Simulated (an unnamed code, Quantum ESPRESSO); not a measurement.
# Charging Pb(111), 4 layers, one monolayer of F on fcc sites, part 3 of 6

Wanted: the capacitance of Pb(111), 4 layers, one monolayer of F on fcc sites by the effective screening medium.

Quantum ESPRESSO 7.5; plane-wave DFT, PBE, GBRV ultrasoft pseudopotentials; geometry by the unnamed code with PAW datasets.

So far. Step 3 (Ground state: charge -0.0318 e): Gauss's law asks for a slope of 180.95 q/A = -0.542 eV/Å in the gap; the run gives -0.541. Step 4 (SCF with pw.x: charge -0.0159 e): The electrode's potential over the Fermi level goes from 3.377 to 4.809 eV, the far face's from 3.878 to 3.883 eV.

### Step 5. Self-consistent run

q2.in

```
&control
  prefix = 'q2'
  outdir = './out'
  pseudo_dir = './pseudo'
  calculation = 'scf'
  tprnfor = .true.
/
&system
  ibrav = 0
  nat = 5
  ntyp = 2
  ecutwfc = 40
  ecutrho = 200
  occupations = 'smearing'
  smearing = 'mv'
  degauss = 0.02
  assume_isolated = 'esm'
  esm_bc = 'bc3'
  tot_charge = 0.0
/
&electrons
  conv_thr = 1e-08
  mixing_beta = 0.4
  electron_maxstep = 120
  mixing_mode = 'local-TF'
  startingpot = 'file'
/
ATOMIC_SPECIES
  Pb  207.2000  pb_pbe_v1.uspp.F.UPF
  F   18.9984  f_pbe_v1.4.uspp.F.UPF
CELL_PARAMETERS angstrom
  3.50017856689006 0.00000000002887 0.00000000000000
  1.75008928342003 3.03124355672304 0.00000000000000
  0.00000000000000 0.00000000000000 26.57365149750000
ATOMIC_POSITIONS crystal
  Pb  -0.000000000000 -0.000000000000 -0.094504945922
  Pb  0.333333333333 0.333333333333 0.013040824878
  Pb  0.666666666667 0.666666666667 0.125716959778
  Pb  -0.000000000000 -0.000000000000 0.241240872613
  F   0.333333333333 0.333333333333 0.293679681110
K_POINTS automatic
  12 12 1 0 0 0
```

Launch:

```console
$ cp -r out/q1.save out/q2.save
$ OMP_NUM_THREADS=1 mpirun -n 4 pw.x -nk 4 -in q2.in > q2.out
```

The log of the run:

```text
[banner, memory and clock lines left out]
Program PWSCF v.7.5 starts
[...]
Message from routine setup:
[...]
number of electrons       =        63.00
     number of Kohn-Sham states=           38
     kinetic-energy cutoff     =      40.0000  Ry
     charge density cutoff     =     200.0000  Ry
[...]
number of k points=    19  Marzari-Vanderbilt smearing, width (Ry)=  0.0200
[...]
Dense  grid:    90749 G-vectors     FFT dimensions: (  30,  30, 240)
[...]
The initial density is read from file :
[...]
negative rho (up, down):  7.022E-02 0.000E+00
     Starting wfcs are   40 randomized atomic wfcs
[...]
negative rho (up, down):  7.017E-02 0.000E+00
[...]
estimated scf accuracy    <       0.56582261 Ry
[...]
negative rho (up, down):  7.029E-02 0.000E+00
[...]
estimated scf accuracy    <       0.25461653 Ry
[...]
negative rho (up, down):  6.957E-02 0.000E+00
[...]
estimated scf accuracy    <       0.00596009 Ry
[...]
negative rho (up, down):  6.861E-02 0.000E+00
[...]
estimated scf accuracy    <       0.00799281 Ry
[...]
negative rho (up, down):  6.856E-02 0.000E+00
[...]
estimated scf accuracy    <       0.00205304 Ry
[...]
negative rho (up, down):  6.849E-02 0.000E+00
[...]
estimated scf accuracy    <       0.00198422 Ry
[...]
negative rho (up, down):  6.770E-02 0.000E+00
[...]
estimated scf accuracy    <       0.00152187 Ry
[...]
negative rho (up, down):  6.759E-02 0.000E+00
[...]
estimated scf accuracy    <       0.00073182 Ry
[...]
negative rho (up, down):  6.793E-02 0.000E+00
[...]
estimated scf accuracy    <       0.00040196 Ry
[...]
negative rho (up, down):  6.806E-02 0.000E+00
[...]
estimated scf accuracy    <       0.00056706 Ry
[...]
negative rho (up, down):  6.828E-02 0.000E+00
[...]
estimated scf accuracy    <       0.00041551 Ry
[...]
negative rho (up, down):  6.840E-02 0.000E+00
[...]
estimated scf accuracy    <       0.00003839 Ry
[...]
negative rho (up, down):  6.845E-02 0.000E+00
[...]
estimated scf accuracy    <       0.00007108 Ry
[...]
negative rho (up, down):  6.984E-02 0.000E+00
[...]
estimated scf accuracy    <       0.00005412 Ry
[...]
negative rho (up, down):  6.988E-02 0.000E+00
[...]
estimated scf accuracy    <       0.00014669 Ry
[...]
negative rho (up, down):  6.954E-02 0.000E+00
[...]
estimated scf accuracy    <       0.00007626 Ry
[...]
negative rho (up, down):  6.985E-02 0.000E+00
[...]
estimated scf accuracy    <       0.00000938 Ry
[...]
negative rho (up, down):  6.984E-02 0.000E+00
[...]
estimated scf accuracy    <       0.00000763 Ry
[...]
negative rho (up, down):  7.012E-02 0.000E+00
[...]
estimated scf accuracy    <       0.00000411 Ry
[...]
negative rho (up, down):  7.019E-02 0.000E+00
[...]
estimated scf accuracy    <       0.00000541 Ry
[...]
negative rho (up, down):  7.022E-02 0.000E+00
[...]
estimated scf accuracy    <       0.00000226 Ry
[...]
negative rho (up, down):  7.017E-02 0.000E+00
[...]
estimated scf accuracy    <       0.00000020 Ry
[...]
negative rho (up, down):  7.017E-02 0.000E+00
[...]
estimated scf accuracy    <       0.00000032 Ry
[...]
negative rho (up, down):  7.016E-02 0.000E+00
[...]
estimated scf accuracy    <       0.00000020 Ry
[...]
negative rho (up, down):  7.019E-02 0.000E+00
[...]
estimated scf accuracy    <       0.00000089 Ry
[...]
negative rho (up, down):  7.021E-02 0.000E+00
[...]
estimated scf accuracy    <       0.00000006 Ry
[...]
negative rho (up, down):  7.022E-02 0.000E+00
[...]
estimated scf accuracy    <       0.00000013 Ry
[...]
negative rho (up, down):  7.024E-02 0.000E+00
[...]
estimated scf accuracy    <       0.00000004 Ry
[...]
negative rho (up, down):  7.024E-02 0.000E+00
[...]
estimated scf accuracy    <       0.00000004 Ry
[...]
negative rho (up, down):  7.024E-02 0.000E+00
[...]
estimated scf accuracy    <       0.00000002 Ry
[...]
negative rho (up, down):  7.025E-02 0.000E+00
[...]
the Fermi energy is    -6.2464 ev
!    total energy              =    -705.27198809 Ry
     estimated scf accuracy    <          7.6E-09 Ry
     smearing contrib. (-TS)   =       0.00136075 Ry
     internal energy E=F+TS    =    -705.27334884 Ry
[...]
one-electron contribution =  -43018.54462130 Ry
     hartree contribution      =   21518.17078959 Ry
     xc contribution           =    -262.82732888 Ry
     ewald contribution        =   21057.92781175 Ry
     convergence has been achieved in  31 iterations
     negative rho (up, down):  7.025E-02 0.000E+00
[...]
Total force =     0.002817     Total SCF correction =     0.000709
[...]
```

This step gave:

| Property | Result |
| --- | --- |
| Fermi energy | -6.246 eV |
| vacuum line at the lower end of the cell, over the Fermi level | 3.891 eV |
| slope of the potential above | 4.92e-5 eV/Å |
| vacuum line at the upper end of the cell, over the Fermi level | 6.246 eV |

The run needed 31 iterations to bring the estimated error under 1e-08 Ry.

The electrode's potential over the Fermi level goes from 4.809 to 6.246 eV, the far face's from 3.883 to 3.891 eV.

### Step 6. SCF with pw.x: charge 0.0159 e

q3.in is the input of step 5 with these lines changed:

```diff
@@ -1,3 +1,3 @@
 &control
-  prefix = 'q2'
+  prefix = 'q3'
   outdir = './out'
@@ -18,3 +18,3 @@
   esm_bc = 'bc3'
-  tot_charge = 0.0
+  tot_charge = 0.0159
 /
```

Launch:

```console
$ cp -r out/q2.save out/q3.save
$ OMP_NUM_THREADS=1 mpirun -n 4 pw.x -nk 4 -in q3.in > q3.out
```

The log of the run:

```text
[banner, memory and clock lines left out]
Program PWSCF v.7.5 starts
[...]
Message from routine setup:
[...]
number of electrons       =        62.98
     number of Kohn-Sham states=           38
     kinetic-energy cutoff     =      40.0000  Ry
     charge density cutoff     =     200.0000  Ry
[...]
number of k points=    19  Marzari-Vanderbilt smearing, width (Ry)=  0.0200
[...]
Dense  grid:    90749 G-vectors     FFT dimensions: (  30,  30, 240)
[...]
The initial density is read from file :
[...]
negative rho (up, down):  7.023E-02 0.000E+00
     Starting wfcs are   40 randomized atomic wfcs
[...]
negative rho (up, down):  7.017E-02 0.000E+00
[...]
estimated scf accuracy    <       0.56802697 Ry
[...]
negative rho (up, down):  7.028E-02 0.000E+00
[...]
estimated scf accuracy    <       0.25306556 Ry
[...]
negative rho (up, down):  6.960E-02 0.000E+00
[...]
estimated scf accuracy    <       0.00611142 Ry
[...]
negative rho (up, down):  6.860E-02 0.000E+00
[...]
estimated scf accuracy    <       0.00752949 Ry
[...]
negative rho (up, down):  6.855E-02 0.000E+00
[...]
estimated scf accuracy    <       0.00200282 Ry
[...]
negative rho (up, down):  6.852E-02 0.000E+00
[...]
estimated scf accuracy    <       0.00199562 Ry
[...]
negative rho (up, down):  6.771E-02 0.000E+00
[...]
estimated scf accuracy    <       0.00139691 Ry
[...]
negative rho (up, down):  6.765E-02 0.000E+00
[...]
estimated scf accuracy    <       0.00057706 Ry
[...]
negative rho (up, down):  6.803E-02 0.000E+00
[...]
estimated scf accuracy    <       0.00031020 Ry
[...]
negative rho (up, down):  6.813E-02 0.000E+00
[...]
estimated scf accuracy    <       0.00022877 Ry
[...]
negative rho (up, down):  6.840E-02 0.000E+00
[...]
estimated scf accuracy    <       0.00033307 Ry
[...]
negative rho (up, down):  6.850E-02 0.000E+00
[...]
estimated scf accuracy    <       0.00009884 Ry
[...]
negative rho (up, down):  6.859E-02 0.000E+00
[...]
estimated scf accuracy    <       0.00014063 Ry
[...]
negative rho (up, down):  6.914E-02 0.000E+00
[...]
estimated scf accuracy    <       0.00010743 Ry
[...]
negative rho (up, down):  6.947E-02 0.000E+00
[...]
estimated scf accuracy    <       0.00004034 Ry
[...]
negative rho (up, down):  6.947E-02 0.000E+00
[...]
estimated scf accuracy    <       0.00000860 Ry
[...]
negative rho (up, down):  6.992E-02 0.000E+00
[...]
estimated scf accuracy    <       0.00000779 Ry
[...]
negative rho (up, down):  7.034E-02 0.000E+00
[...]
estimated scf accuracy    <       0.00000782 Ry
[...]
negative rho (up, down):  7.022E-02 0.000E+00
[...]
estimated scf accuracy    <       0.00000414 Ry
[...]
negative rho (up, down):  7.020E-02 0.000E+00
[...]
estimated scf accuracy    <       0.00000230 Ry
[...]
negative rho (up, down):  7.018E-02 0.000E+00
[...]
estimated scf accuracy    <       0.00000046 Ry
[...]
negative rho (up, down):  7.019E-02 0.000E+00
[...]
estimated scf accuracy    <       0.00000022 Ry
[...]
negative rho (up, down):  7.028E-02 0.000E+00
[...]
estimated scf accuracy    <       0.00000015 Ry
[...]
negative rho (up, down):  7.026E-02 0.000E+00
[...]
estimated scf accuracy    <       0.00000004 Ry
[...]
negative rho (up, down):  7.024E-02 0.000E+00
[...]
estimated scf accuracy    <       0.00000004 Ry
[...]
negative rho (up, down):  7.023E-02 0.000E+00
[...]
estimated scf accuracy    <       0.00000002 Ry
[...]
negative rho (up, down):  7.026E-02 0.000E+00
[...]
the Fermi energy is    -7.6894 ev
!    total energy              =    -705.26384558 Ry
     estimated scf accuracy    <          5.1E-09 Ry
     smearing contrib. (-TS)   =       0.00140767 Ry
     internal energy E=F+TS    =    -705.26525325 Ry
[...]
one-electron contribution =  -43011.92243973 Ry
     hartree contribution      =   21511.54538175 Ry
     xc contribution           =    -262.81600703 Ry
     ewald contribution        =   21057.92781175 Ry
     convergence has been achieved in  27 iterations
     negative rho (up, down):  7.026E-02 0.000E+00
[...]
Total force =     0.008357     Total SCF correction =     0.000170
[...]
```

Numbers from this step:

* Fermi energy: -7.689 eV
* vacuum line at the lower end of the cell, over the Fermi level: 3.892 eV
* slope of the potential above: 0.2706 eV/Å
* vacuum line at the upper end of the cell, over the Fermi level: 7.689 eV

The electrode's potential over the Fermi level goes from 6.246 to 7.689 eV, the far face's from 3.891 to 3.892 eV.

### Step 7. Ground state: charge 0.0318 e

q4.in is the input of step 6 with these lines changed:

```diff
@@ -1,3 +1,3 @@
 &control
-  prefix = 'q3'
+  prefix = 'q4'
   outdir = './out'
@@ -18,3 +18,3 @@
   esm_bc = 'bc3'
-  tot_charge = 0.0159
+  tot_charge = 0.0318
 /
```

Launch:

```console
$ cp -r out/q3.save out/q4.save
$ OMP_NUM_THREADS=1 mpirun -n 4 pw.x -nk 4 -in q4.in > q4.out
```

The log of the run:

```text
[banner, memory and clock lines left out]
Program PWSCF v.7.5 starts
[...]
Message from routine setup:
[...]
number of electrons       =        62.97
     number of Kohn-Sham states=           38
     kinetic-energy cutoff     =      40.0000  Ry
     charge density cutoff     =     200.0000  Ry
[...]
number of k points=    19  Marzari-Vanderbilt smearing, width (Ry)=  0.0200
[...]
Dense  grid:    90749 G-vectors     FFT dimensions: (  30,  30, 240)
[...]
The initial density is read from file :
[...]
negative rho (up, down):  7.024E-02 0.000E+00
     Starting wfcs are   40 randomized atomic wfcs
[...]
negative rho (up, down):  7.018E-02 0.000E+00
[...]
estimated scf accuracy    <       0.57525628 Ry
[...]
negative rho (up, down):  7.027E-02 0.000E+00
[...]
estimated scf accuracy    <       0.25432782 Ry
[...]
negative rho (up, down):  6.959E-02 0.000E+00
[...]
estimated scf accuracy    <       0.00607830 Ry
[...]
negative rho (up, down):  6.861E-02 0.000E+00
[...]
estimated scf accuracy    <       0.00684182 Ry
[...]
negative rho (up, down):  6.853E-02 0.000E+00
[...]
estimated scf accuracy    <       0.00202319 Ry
[...]
negative rho (up, down):  6.839E-02 0.000E+00
[...]
estimated scf accuracy    <       0.00207011 Ry
[...]
negative rho (up, down):  6.779E-02 0.000E+00
[...]
estimated scf accuracy    <       0.00082104 Ry
[...]
negative rho (up, down):  6.817E-02 0.000E+00
[...]
estimated scf accuracy    <       0.00035647 Ry
[...]
negative rho (up, down):  6.831E-02 0.000E+00
[...]
estimated scf accuracy    <       0.00024068 Ry
[...]
negative rho (up, down):  6.927E-02 0.000E+00
[...]
estimated scf accuracy    <       0.00016277 Ry
[...]
negative rho (up, down):  6.897E-02 0.000E+00
[...]
estimated scf accuracy    <       0.00010731 Ry
[...]
negative rho (up, down):  6.882E-02 0.000E+00
[...]
estimated scf accuracy    <       0.00006087 Ry
[...]
negative rho (up, down):  6.915E-02 0.000E+00
[...]
estimated scf accuracy    <       0.00006004 Ry
[...]
negative rho (up, down):  6.954E-02 0.000E+00
[...]
estimated scf accuracy    <       0.00001474 Ry
[...]
negative rho (up, down):  6.970E-02 0.000E+00
[...]
estimated scf accuracy    <       0.00001074 Ry
[...]
negative rho (up, down):  7.019E-02 0.000E+00
[...]
estimated scf accuracy    <       0.00000902 Ry
[...]
negative rho (up, down):  7.014E-02 0.000E+00
[...]
estimated scf accuracy    <       0.00001128 Ry
[...]
negative rho (up, down):  7.015E-02 0.000E+00
[...]
estimated scf accuracy    <       0.00000174 Ry
[...]
negative rho (up, down):  7.016E-02 0.000E+00
[...]
estimated scf accuracy    <       0.00000122 Ry
[...]
negative rho (up, down):  7.020E-02 0.000E+00
[...]
estimated scf accuracy    <       0.00000062 Ry
[...]
negative rho (up, down):  7.023E-02 0.000E+00
[...]
estimated scf accuracy    <       0.00000013 Ry
[...]
negative rho (up, down):  7.024E-02 0.000E+00
[...]
estimated scf accuracy    <       0.00000008 Ry
[...]
negative rho (up, down):  7.026E-02 0.000E+00
[...]
estimated scf accuracy    <       0.00000006 Ry
[...]
negative rho (up, down):  7.026E-02 0.000E+00
[...]
estimated scf accuracy    <       0.00000001 Ry
[...]
negative rho (up, down):  7.026E-02 0.000E+00
[...]
estimated scf accuracy    <       0.00000001 Ry
[...]
negative rho (up, down):  7.026E-02 0.000E+00
[...]
estimated scf accuracy    <       0.00000001 Ry
[...]
negative rho (up, down):  7.027E-02 0.000E+00
[...]
the Fermi energy is    -9.1347 ev
!    total energy              =    -705.25401564 Ry
     estimated scf accuracy    <          4.7E-09 Ry
     smearing contrib. (-TS)   =       0.00144931 Ry
     internal energy E=F+TS    =    -705.25546495 Ry
[...]
one-electron contribution =  -43005.29472708 Ry
     hartree contribution      =   21504.91594613 Ry
     xc contribution           =    -262.80449575 Ry
     ewald contribution        =   21057.92781175 Ry
     convergence has been achieved in  27 iterations
     negative rho (up, down):  7.027E-02 0.000E+00
[...]
Total force =     0.014310     Total SCF correction =     0.000487
[...]
```

This step gave:

| Item | Value |
| --- | --- |
| Fermi energy | -9.135 eV |
| vacuum line at the lower end of the cell, over the Fermi level | 3.896 eV |
| slope of the potential above | 0.5412 eV/Å |
| vacuum line at the upper end of the cell, over the Fermi level | 9.134 eV |

The electrode's potential over the Fermi level goes from 7.689 to 9.134 eV, the far face's from 3.892 to 3.896 eV.

[end of part 3 of 6]

[Logs are printed without paths, hosts, clocks, repeated set-up lines and the standing remarks that a program may print on its own settings, such as how far it seeks lower states.]

[Hosts, paths, dates, database ids (printed as entryN), source tags and the programs' standing remarks are cut or masked in the printed files.]

[Maps of the electrostatic potential energy from the unnamed code leave out the sawtooth potential of an applied field or a dipole correction, so their vacuum need not be flat; planar profiles and work functions include it.]
